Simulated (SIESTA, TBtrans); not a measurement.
# 4 layers of MgO(001) between Fe(100) leads (relaxed at zero bias, lead layers held): electron transport, part 4 of 4

Which level of theory is enough for the transmission of 4 layers of MgO(001) between Fe(100) leads (relaxed at zero bias, lead layers held)? The current runs along the third cell vector; the first and last atoms are layers of the leads.

SIESTA 5.4.2 and TBtrans 5.4.2; PBE, numerical atomic orbitals (DZP), PseudoDojo norm-conserving files converted to PSML; other levels are named step by step (the session's first sound run).

So far, conductance (G₀): step 5 (transmission at zero bias, case PBE, DZP, periodic) 0.00247.

## Step 7: T(E) at 0 V, case basis SZP

This step: PBE, numerical atomic orbitals (SZP), PseudoDojo norm-conserving files converted to PSML; Hamiltonian of the periodic cell between leads' self-energies (TBtrans 5.4.2).

Input file TBT.fdf:

```
TS.Voltage 0 eV
TBT.HS DEV.TSHS
%block TBT.k
  18 0 0 0.0
  0 18 0 0.0
  0 0 1 0.0
%endblock TBT.k
%block TBT.Contour.line
  from -1.02 eV to 1.02 eV
  delta 0.04 eV
  method mid-rule
%endblock TBT.Contour.line
TBT.T.Bulk true
TBT.DOS.Gf true
TBT.T.Eig 0
TBT.Elecs.Eta 0.0001 eV
%include DEV.fdf
```

Started as:

```bash
$ OMP_NUM_THREADS=1 mpirun -n 4 tbtrans TBT.fdf > szp.tbt0.out
```

What it wrote:

```text
[set-up: chosen lines alone; mixer, timer, moment and ruler lines and repeats of a warning are left out throughout]
                           *  WELCOME TO TBtrans  *
reinit: Reading from file TBT.fdf
reinit: System Label: DEV
tbt: Number of transport k-points = 164
tbt: Electronic temperature (reference)             =  300.0000 K
tbt: No applied bias
tbt:           >> Electrodes <<
tbt: >> Left
tbt:   Chemical shift                               =    0.000000 eV
tbt:   Electronic temperature                       =  300.000000 K
[...]
Left principal cell is perfect!
 Right principal cell is perfect!
Region (12): [A]-device
  [ 7 -- 18 ]
  [ 1 -- 6 ]
  [ 19 -- 24 ]
  [ 14 -- 18 ]
Region (3): [TRI] device region
tbt: [memory] sum of electrode and sparse: 6.749 MB
tbt: Estimated file size of DEV.TBT_UP.nc: 8.912 MB
[...]
Currents (ensure entire Fermi function window):
Left -> Right, V [V] / I [A]:  0.00000     V /  0.00000     A
Left -> Right, V [V] / P [W]:  0.00000     V /  0.00000     W
[...]
tbt: Estimated file size of DEV.TBT_DN.nc: 8.912 MB
[...]
Currents (ensure entire Fermi function window):
Left -> Right, V [V] / I [A]:  0.00000     V /  0.00000     A
Left -> Right, V [V] / P [W]:  0.00000     V /  0.00000     W
```

The job ended after 5.2 min (4 MPI ranks of Intel Xeon Platinum 8259CL at 2.50GHz (Skylake/Cascade Lake), shared host; peak memory 0.29 GiB).

This step gave:

* transmission of spin up: 0.004352
* transmission of spin down: 0.01066
* open channels, spin up: 2.047
* open channels, spin down: 0.6721
* conductance: 0.005597 G₀
* conductance per area: 5.41e12 S/m²

Each spin. Table of transmission by energy, zero at the Fermi level:

```csv
energy (eV),up,down
-1.000,0.00337,5.0e-4
-0.960,0.00325,3.7e-4
-0.880,0.00328,3.1e-4
-0.840,0.00333,3.2e-4
-0.800,0.00358,3.2e-4
-0.720,0.00356,3.7e-4
-0.680,0.00364,3.9e-4
-0.640,0.00371,3.7e-4
-0.560,0.00385,2.5e-4
-0.520,0.00391,1.7e-4
-0.440,0.00820,6.7e-5
-0.400,0.0192,4.8e-5
-0.360,0.00410,3.6e-5
-0.280,0.00416,2.0e-5
-0.240,0.00419,1.3e-5
-0.200,0.00422,1.4e-5
-0.120,0.00427,6.7e-5
-0.080,0.00430,6.5e-4
-0.040,0.00433,0.0149
0.000,0.00435,0.0107
0.040,0.00438,7.3e-5
0.080,0.00440,0.00295
0.120,0.00443,3.5e-5
0.200,0.00449,3.0e-5
0.240,0.00452,3.4e-5
0.280,0.00456,8.0e-4
0.360,0.00463,4.6e-5
0.400,0.00467,5.1e-5
0.440,0.00470,6.0e-5
0.520,0.00478,7.9e-5
0.560,0.00482,1.2e-4
0.640,0.00490,1.3e-4
0.680,0.00494,1.2e-4
0.720,0.00499,1.2e-4
0.800,0.00508,2.1e-4
0.840,0.00513,2.4e-4
0.880,0.00518,2.6e-4
0.960,0.00529,3.3e-4
1.000,0.00535,3.8e-4
```

The conductance is 0.00560 G0, 2.3 times that of the case PBE, DZP, periodic. That is a thermal mean; T at the Fermi level itself gives 0.00751 G0, and T(E) is not smooth near it. Per area that is a resistance of 0.185 Ω µm².

## Step 8: The ladder of levels

This step: transmission of one junction over levels of basis, functional and code, with cost (SIESTA post-processed).

The levels are set side by side. They share one geometry, unless a row names other leads, so they differ by the settings that each row names.

Times from shared hosts. Ladder, by row:

```
             level  program  T at E_F, sum over listed spins  conductance (G0)  r.m.s. of T(E) from the first row  core-minutes, all zero-bias steps
PBE, DZP, periodic  TBtrans                         0.009985          0.002467                                  0                              137.3
         basis SZP  TBtrans                          0.01502          0.005597                           0.004532                              54.12
```

1e-10 stands for smaller values and for energies where a level's lead has no channel. Table of transmission by energy, zero at the Fermi level:

```csv
energy (eV),"PBE, DZP, periodic",basis SZP
-1.000,0.00176,0.00387
-0.920,0.00175,0.00361
-0.800,0.00194,0.00390
-0.720,0.00204,0.00393
-0.600,0.00203,0.00410
-0.520,0.00210,0.00408
-0.440,0.00217,0.00827
-0.320,0.00228,0.00421
-0.240,0.00234,0.00420
-0.160,0.00239,0.00426
-0.040,0.00342,0.0193
0.000,0.00999,0.0150
0.040,0.00261,0.00445
0.160,0.00255,0.00449
0.240,0.00259,0.00455
0.320,0.0198,0.00463
0.440,0.00269,0.00476
0.520,0.00273,0.00486
0.600,0.00281,0.00507
0.720,0.00288,0.00511
0.800,0.00302,0.00530
0.920,0.00304,0.00555
1.000,0.00313,0.00573
```

## Step 9: Results

```yaml
conductance_pbe_dzp_periodic: 0.00247 G₀
conductance_basis_szp: 0.00560 G₀
largest_force_component_left_on_a_free_atom_in_the_relaxation_shown_at_its_settings: 0.0973 eV/Å
```

What this shows: The conductance is 0.00247 G0 by PBE, DZP, periodic and spans 0.00247 (PBE, DZP, periodic) to 0.00560 G0 (basis SZP) over the 2 levels of the ladder counted here; side tests aren't counted. So the choice decides the result. In the case PBE, DZP, periodic the junction passes 0.18 % of what the lead's channels allow. A band edge or a sharp feature lies within a few thermal energies of the Fermi level, so the conductance differs from T(E_F), and it and the thermopower move with small shifts of the levels. Its spin polarisation (up − down)/(up + down) at the Fermi level is -51 %, and it runs from -51 to 97 % within 0.08 eV. Among rungs that give a conductance the cost spans 54 to 137 core-minutes on shared hosts, where costs within about 30 % count as alike and the number of cycles enters too; no other level comes within 10 % of the conductance by PBE, DZP, periodic. In the case basis SZP T(E), summed over spins, doesn't run one way near the Fermi level; it lies from 0.0044 to 0.019 within 0.08 eV. The transverse mesh and the energy step were not refined, so the conductance is not shown to be converged. The barrier is strained to the lead's lattice, with one termination and registry; semilocal functionals give it too small a gap. Of the session's 8 records, 1 is not shown: repeated electrode runs and relaxations, cycles of the same form as earlier ones, some side tests of settings, or summaries that rest on unsound runs.

[Logs are printed without paths, hosts, clocks, repeated set-up lines and the standing remarks that a program may print on its own settings, such as how far it seeks lower states.]

[Hosts, paths, dates, database ids (printed as entryN), source tags and the programs' standing remarks are cut or masked in the printed files.]

[The hand estimate by Mott's formula is printed only where it lies within 25 % of the full integral.]
